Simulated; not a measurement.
# NaH (model cell, started as NiAs type): from the cell to its phonons, part 2 of 2

Aim: the vibrations of NaH (model cell, started as NiAs type), their spectra, and whether the structure is stable.

DFT PBE, scalar-relativistic, plane waves, PAW; PAW set soft_1.

So far. Step 4 (Tight relaxation): The forces vanish by symmetry and the pressure is 0.003 GPa, within the tolerances set. The cell now holds 14.26 Å³/atom. Step 5 (Zone-centre response): Before it was imposed, the acoustic sum rule was missed by 2.3e-4 eV/Å² and the charge sum rule by 2.6e-4 e. Small misses are needed for a sound result but don't prove that mesh and cutoff are converged. The lowest optical mode is real, 66.6 cm⁻¹. The relaxed cell has a = 3.345, c = 5.886 Å (conventional setting).

The structure was built from a prototype and need not be the compound's stable phase.

### Step 6. The dispersion

Stability and thermal properties need the whole zone. Linear response on a 3×3×2 q mesh gives force constants as far as a supercell of that size would, and the tensors from the zone-centre run are typed in so that the long-range dipole term is interpolated apart.

Contents of input.yaml:

```yaml
crystal:
  lattice:
    - [3.3445362967, 0.0, 0.0]
    - [-1.6722681483, 2.8964533968, 0.0]
    - [0.0, 0.0, 5.886107878]
  atoms:
    - { symbol: Na, position: [0.0, 0.0, 0.0] }
    - { symbol: Na, position: [0.0, 0.0, 0.5] }
    - { symbol: H, position: [0.3333333333, 0.6666666667, 0.25] }
    - { symbol: H, position: [0.6666666667, 0.3333333333, 0.75] }
kpoints:
  mp_grid: { grid: [9, 9, 4] }
hamiltonian:
  xc: pbe
  pseudopotentials: { kind: paw, paw: { folder: soft_1 } }
scf:
  occupations: { method: fixed }
output:
  eigenvalues: true
phonons:
  method: dfpt
  qmesh: [3, 3, 2]
  temperatures: { t_max: 1000, t_step: 50 }
  qpath:
    path:
      - [[0.0, 0.0, 0.0], [0.5, 0.0, 0.0], [0.33333333, 0.33333333, 0.0], [0.0, 0.0, 0.0], [0.0, 0.0, 0.5], [0.5, 0.0, 0.5], [0.33333333, 0.33333333, 0.5], [0.0, 0.0, 0.5]]
      - [[0.5, 0.0, 0.5], [0.5, 0.0, 0.0]]
      - [[0.33333333, 0.33333333, 0.5], [0.33333333, 0.33333333, 0.0]]
    npoints: 10
  non_analytic_term:
    high_frequency_dielectric_tensor: [[3.1077, 0.0, 0.0], [0.0, 3.1077, 0.0], [0.0, 0.0, 3.1349]]
    born_effective_charges:
      - { species: Na, tensor: [[0.9689, 0.0, 0.0], [0.0, 0.9689, 0.0], [0.0, 0.0, 0.9819]] }
      - { species: Na, tensor: [[0.9689, 0.0, 0.0], [0.0, 0.9689, 0.0], [0.0, 0.0, 0.9819]] }
      - { species: H, tensor: [[-0.9689, 0.0, 0.0], [0.0, -0.9689, 0.0], [0.0, 0.0, -0.9819]] }
      - { species: H, tensor: [[-0.9689, 0.0, 0.0], [0.0, -0.9689, 0.0], [0.0, 0.0, -0.9819]] }
    source: "zone-centre run at this cell"
```

Command:

```bash
dft run input.yaml --threads 4 --pin off --max-ram 10240MiB --backend cpu --events-out ev --progress --plain --runs-dir out
```

The job ended after 51 s (4 threads of Arm Neoverse V1, shared host; peak memory 0.65 GiB; 3.3 min of CPU time).

This step gave:

```yaml
sum_rule_residual_before_enforcement: 1.57e-5 eV/Å²
lowest_frequency_on_the_path: 0 cm⁻¹
highest_frequency_on_the_path_or_at_a_solved_wavevector: 893.2 cm⁻¹
mean_frequency: 414.5 cm⁻¹
debye_temperature_second_moment: 935 K
logarithmic_mean_frequency: 301.6 cm⁻¹
lowest_mode_on_the_q_mesh_acoustic_modes_at_gamma_apart: 52.55 cm⁻¹
zero_point_energy_per_atom: 77.09 meV
heat_capacity_at_300_k: 17.48 J/(mol atoms K)
vibrational_entropy_at_300_k: 20.46 J/(mol atoms K)
edges_of_the_widest_gap_between_branches_on_path_and_mesh: 265.6, 473 cm⁻¹
```

Frequencies (cm⁻¹) solved at each irreducible wavevector; negative means imaginary. Frequencies by wavevector, by row:

| q in reciprocal lattice units | star | mode 1 | mode 2 | mode 3 | mode 4 | mode 10 | mode 11 | mode 12 |
| --- | --- | --- | --- | --- | --- | --- | --- | --- |
| 0 0 0 | 1 | 0 | 0 | 0 | 66.6 | 528 | 528 | 883.7 |
| 0 0 -0.5 | 1 | 52.5 | 52.5 | 52.5 | 52.5 | 500.8 | 889.4 | 889.4 |
| 0 0.3333 0 | 6 | 71.7 | 93.7 | 104.4 | 156.4 | 762.1 | 769.3 | 868.1 |
| 0 0.3333 -0.5 | 6 | 99.1 | 99.1 | 164.1 | 164.1 | 632.3 | 847.6 | 847.6 |
| 0.3333 0.3333 0 | 2 | 84.8 | 151.3 | 151.3 | 181.8 | 751.1 | 751.1 | 797.9 |
| 0.3333 0.3333 -0.5 | 2 | 161.8 | 161.8 | 164.4 | 164.4 | 751.6 | 782 | 782 |

Interpolated from a 3×3×2 q mesh, with the LO-TO term (at Γ the limit along the path; where Γ stands inside the path, tables give the limit on arrival). The phonon branches at the labelled points (cm⁻¹):

| point | branch 1 | branch 2 | branch 3 | branch 4 | branch 9 | branch 10 | branch 11 | branch 12 |
| --- | --- | --- | --- | --- | --- | --- | --- | --- |
| Γ | 0 | 0 | 0 | 67 | 528 | 528 | 874 | 884 |
| halfway | 58 | 85 | 89 | 134 | 588 | 697 | 813 | 870 |
| M | 82 | 102 | 115 | 176 | 649 | 707 | 823 | 864 |
| halfway | 84 | 121 | 142 | 170 | 686 | 690 | 797 | 841 |
| K | 85 | 151 | 151 | 182 | 701 | 751 | 751 | 798 |
| halfway | 65 | 96 | 109 | 141 | 604 | 720 | 792 | 862 |
| Γ | 0 | 0 | 0 | 67 | 528 | 528 | 874 | 884 |
| halfway | 31 | 31 | 64 | 64 | 520 | 520 | 886 | 892 |
| A | 52 | 52 | 52 | 52 | 501 | 501 | 889 | 889 |
| halfway | 87 | 87 | 144 | 144 | 618 | 618 | 845 | 845 |
| L | 110 | 110 | 164 | 164 | 630 | 630 | 860 | 860 |
| halfway | 132 | 132 | 164 | 164 | 678 | 678 | 835 | 835 |
| H | 162 | 162 | 164 | 164 | 752 | 752 | 782 | 782 |
| halfway | 103 | 103 | 152 | 152 | 626 | 626 | 839 | 839 |
| A | 52 | 52 | 52 | 52 | 501 | 501 | 889 | 889 |
| jump to L | 110 | 110 | 164 | 164 | 630 | 630 | 860 | 860 |
| halfway | 105 | 113 | 114 | 182 | 638 | 679 | 837 | 868 |
| M | 82 | 102 | 115 | 176 | 649 | 707 | 823 | 864 |
| jump to H | 162 | 162 | 164 | 164 | 752 | 752 | 782 | 782 |
| halfway | 114 | 156 | 156 | 179 | 716 | 769 | 769 | 785 |
| K | 85 | 151 | 151 | 182 | 701 | 751 | 751 | 798 |

Tetrahedra on a 21×21×12 mesh, mean over bins of 10 cm-1. Interpolated from a 3×3×2 q mesh. The phonon density of states by wavenumber; read off at these points:

| wavenumber (cm⁻¹) | phonon density of states (1/cm⁻¹/cell) |
| --- | --- |
| 5 | 3.0e-5 |
| 35 | 0.00189 |
| 65 | 0.0142 |
| 95 | 0.0384 |
| 105 | 0.0495 |
| 125 | 0.0383 |
| 155 | 0.0324 |
| 185 | 0.0359 |
| 195 | 0.0394 |
| 215 | 0.0259 |
| 255 | 0.00257 |
| 285 | 0 |
| 315 | 0 |
| 345 | 0 |
| 375 | 0 |
| 405 | 0 |
| 435 | 0 |
| 465 | 0 |
| 495 | 0.00415 |
| 525 | 0.0121 |
| 555 | 0.0184 |
| 585 | 0.0348 |
| 615 | 0.0199 |
| 645 | 0.0179 |
| 685 | 0.0126 |
| 715 | 0.00893 |
| 745 | 0.00305 |
| 775 | 0.00492 |
| 805 | 0.0136 |
| 835 | 0.0219 |
| 865 | 0.0352 |
| 895 | 6.0e-5 |

Phonopy on the run's constants, 19x19x9 mesh, Gaussian sigma 6.7 cm-1. Interpolated from a 3×3×2 q mesh. Table of partial phonon density of states by wavenumber; read off at these points; values in 1/cm⁻¹/cell:

| wavenumber (cm⁻¹) | H | Na |
| --- | --- | --- |
| 0.0 | 0 | 7.8e-5 |
| 25.0 | 2.9e-5 | 8.7e-4 |
| 50.0 | 1.5e-4 | 0.00541 |
| 75.0 | 2.5e-4 | 0.0244 |
| 100.0 | 2.8e-4 | 0.0453 |
| 108.2 | 2.2e-4 | 0.0487 |
| 125.0 | 2.0e-4 | 0.0404 |
| 150.0 | 1.2e-4 | 0.0313 |
| 175.0 | 1.5e-4 | 0.0387 |
| 200.0 | 1.2e-4 | 0.0335 |
| 225.0 | 4.2e-5 | 0.0166 |
| 250.0 | 1.0e-5 | 0.00365 |
| 275.0 | 0 | 1.1e-4 |
| 300.0 | 0 | 0 |
| 325.0 | 0 | 0 |
| 350.0 | 0 | 0 |
| 375.0 | 0 | 0 |
| 400.0 | 0 | 0 |
| 425.0 | 0 | 0 |
| 450.0 | 0 | 0 |
| 475.0 | 9.4e-4 | 3.2e-5 |
| 500.0 | 0.00562 | 1.5e-4 |
| 525.0 | 0.0121 | 1.7e-4 |
| 550.0 | 0.0173 | 1.4e-4 |
| 575.0 | 0.0276 | 1.0e-4 |
| 587.0 | 0.0309 | 8.0e-5 |
| 600.0 | 0.0251 | 6.8e-5 |
| 625.0 | 0.0189 | 4.6e-5 |
| 650.0 | 0.0171 | 3.3e-5 |
| 675.0 | 0.0150 | 2.0e-5 |
| 700.0 | 0.0136 | 1.0e-5 |
| 725.0 | 0.00685 | 0 |
| 750.0 | 0.00254 | 0 |
| 775.0 | 0.00479 | 0 |
| 800.0 | 0.0118 | 1.0e-5 |
| 825.0 | 0.0191 | 5.5e-5 |
| 850.0 | 0.0285 | 2.4e-4 |
| 858.9 | 0.0321 | 3.6e-4 |
| 875.0 | 0.0127 | 2.4e-4 |
| 900.0 | 2.0e-4 | 1.0e-6 |
| 925.0 | 0 | 0 |

Harmonic thermodynamic functions per atom, from the density of states. Interpolated from a 3×3×2 q mesh. Thermodynamic functions, by row:

| T (K) | F_vib (meV/atom) | S (J/mol-atom/K) | C_V (J/mol-atom/K) |
| --- | --- | --- | --- |
| 0 | 77.09 | 0 | 0 |
| 50 | 76.83 | 1.82 | 4.163 |
| 100 | 74.72 | 6.37 | 8.893 |
| 200 | 63.92 | 14.13 | 13.79 |
| 300 | 45.9 | 20.46 | 17.48 |
| 400 | 21.83 | 25.84 | 19.87 |
| 500 | -7.4 | 30.45 | 21.36 |
| 600 | -41.07 | 34.44 | 22.31 |
| 700 | -78.61 | 37.93 | 22.94 |
| 800 | -119.5 | 41.02 | 23.37 |
| 900 | -163.5 | 43.79 | 23.68 |
| 1000 | -210.2 | 46.3 | 23.91 |

Harmonic mean-square displacement, third of the trace. Interpolated from a 3×3×2 q mesh. Mean square displacements, by row:

| T (K) | Na1 U_eq (Å²) | Na2 U_eq (Å²) | H3 U_eq (Å²) | H4 U_eq (Å²) |
| --- | --- | --- | --- | --- |
| 0 | 0.00585 | 0.00585 | 0.02599 | 0.02599 |
| 100 | 0.00961 | 0.00961 | 0.02735 | 0.02735 |
| 300 | 0.0245 | 0.0245 | 0.03397 | 0.03397 |
| 600 | 0.04814 | 0.04814 | 0.05144 | 0.05144 |

Symmetry leaves 6 wavevectors to solve. The lowest mode among them, the acoustic zeros apart, lies at q = (0, 0, -0.5) and is real, 52.5 cm⁻¹.

### Step 7. Another isotope

An isotope changes the mass and not the force constants, so no new electronic calculation is needed; the shifts show which modes move this element.

The same force constants with the mass of H changed from 1.008 to 2.014 u (phonopy, no LO-TO term). Both lists are sorted by frequency; levels can cross, so a row need not hold one and the same mode. Modes under 3 cm⁻¹ are left out. Isotope shifts, by row, the first 40 of 45 rows:

| q | rank | natural mass (cm⁻¹) | changed mass (cm⁻¹) |
| --- | --- | --- | --- |
| 0 0 0 | 4 | 66.62 | 66.62 |
| 0 0 0 | 5 | 66.62 | 66.62 |
| 0 0 0 | 6 | 265.6 | 265.6 |
| 0 0 0 | 7 | 473 | 341.6 |
| 0 0 0 | 8 | 473 | 341.6 |
| 0 0 0 | 9 | 498.2 | 359.7 |
| 0 0 0 | 10 | 528 | 373.5 |
| 0 0 0 | 11 | 528 | 373.5 |
| 0 0 0 | 12 | 883.7 | 625.2 |
| 0 0 -0.5 | 1 | 52.55 | 52.11 |
| 0 0 -0.5 | 2 | 52.55 | 52.11 |
| 0 0 -0.5 | 3 | 52.55 | 52.11 |
| 0 0 -0.5 | 4 | 52.55 | 52.11 |
| 0 0 -0.5 | 5 | 187.9 | 185.7 |
| 0 0 -0.5 | 6 | 187.9 | 185.7 |
| 0 0 -0.5 | 7 | 500.8 | 357.3 |
| 0 0 -0.5 | 8 | 500.8 | 357.3 |
| 0 0 -0.5 | 9 | 500.8 | 357.3 |
| 0 0 -0.5 | 10 | 500.8 | 357.3 |
| 0 0 -0.5 | 11 | 889.4 | 636.6 |
| 0 0 -0.5 | 12 | 889.4 | 636.6 |
| 0 0.3333 0 | 1 | 71.67 | 71.28 |
| 0 0.3333 0 | 2 | 93.71 | 93.71 |
| 0 0.3333 0 | 3 | 104.4 | 104 |
| 0 0.3333 0 | 4 | 156.4 | 156.4 |
| 0 0.3333 0 | 5 | 191.6 | 190.3 |
| 0 0.3333 0 | 6 | 227.8 | 227.8 |
| 0 0.3333 0 | 7 | 541 | 384.8 |
| 0 0.3333 0 | 8 | 545.7 | 386.8 |
| 0 0.3333 0 | 9 | 618.6 | 438.8 |
| 0 0.3333 0 | 10 | 762.1 | 539.3 |
| 0 0.3333 0 | 11 | 769.3 | 544.3 |
| 0 0.3333 0 | 12 | 868.1 | 618.4 |
| 0 0.3333 -0.5 | 1 | 99.12 | 98.89 |
| 0 0.3333 -0.5 | 2 | 99.12 | 98.89 |
| 0 0.3333 -0.5 | 3 | 164.1 | 163.9 |
| 0 0.3333 -0.5 | 4 | 164.1 | 163.9 |
| 0 0.3333 -0.5 | 5 | 179.6 | 179 |
| 0 0.3333 -0.5 | 6 | 179.6 | 179 |
| 0 0.3333 -0.5 | 7 | 583.2 | 413.6 |

A mode of this element alone would shift by -29.26 %. The highest zone-centre frequency without the field goes from 883.7 to 625.2 cm⁻¹ (-29.3 %). The product of the frequency ratios over all optical modes at Γ is 0.133; the product rule, (m/m′)^(3k/2) (M′/M)^(3/2) with k = 2 such atoms and M the mass of the cell, gives 0.133.

### Step 8. Summary of results

```yaml
space_group_after_relaxation_within_0p01_a: P6_3/mmc
volume_per_atom: 14.3 Å³
gap_on_the_k_mesh: 3.37 eV
highest_optical_mode_at_the_zone_centre_no_lo_to_term: 884 cm⁻¹
top_of_the_zone_centre_spectrum_with_the_field: 893 cm⁻¹
lowest_optical_zone_centre_mode: 66.6 cm⁻¹
mean_high_frequency_dielectric_constant: 3.12
mean_static_dielectric_constant: 10.4
largest_born_charge_third_of_the_trace: 0.973 e
lowest_mode_on_the_q_mesh_acoustic_modes_at_gamma_apart: 52.5 cm⁻¹
highest_frequency_on_the_path_or_at_a_solved_wavevector: 893 cm⁻¹
zero_point_energy_per_atom: 77.1 meV
heat_capacity_at_300_k: 17.5 J/(mol atoms K)
vibrational_entropy_at_300_k: 20.5 J/(mol atoms K)
debye_temperature_second_moment: 935 K
imaginary_modes_on_the_3x3x2_q_mesh: none
```

In words: The structure is a minimum as far as tested: no mode is imaginary at the 6 irreducible wavevectors of the 3×3×2 mesh, and the softest away from the acoustic zeros lies at 53 cm⁻¹. Without the field, the optical modes at Γ span 67 to 884 cm⁻¹. The highest mode in this list at Γ, 883.7 cm⁻¹, is mostly motion of H (100 % of the kinetic energy). With the macroscopic field of the longitudinal modes the top of the zone-centre spectrum lies at 893 cm⁻¹, against 884 cm⁻¹ without it. Lattice motion raises the mean dielectric constant from 3.117 to 10.43. The strongest infrared line is at 473 cm⁻¹. Averaged over orientations, the strongest Raman line at 532 nm and 300 K is at 528 cm⁻¹. On the path and the mesh, the widest gap between branches runs from 266 to 473 cm⁻¹. The program warns that the interpolation holds no quadrupole term, so branches close to Γ can be off in this crystal. The starting cell was built on a prototype and not taken from a measurement, so the phase need not exist. These are harmonic frequencies at zero temperature: anharmonic shifts, linewidths and thermal expansion are left out.

[Logs are printed without paths, hosts, clocks, repeated set-up lines and the standing remarks that a program may print on its own settings, such as how far it seeks lower states.]

[Hosts, paths, dates, database ids (printed as entryN), source tags and the programs' standing remarks are cut or masked in the printed files.]
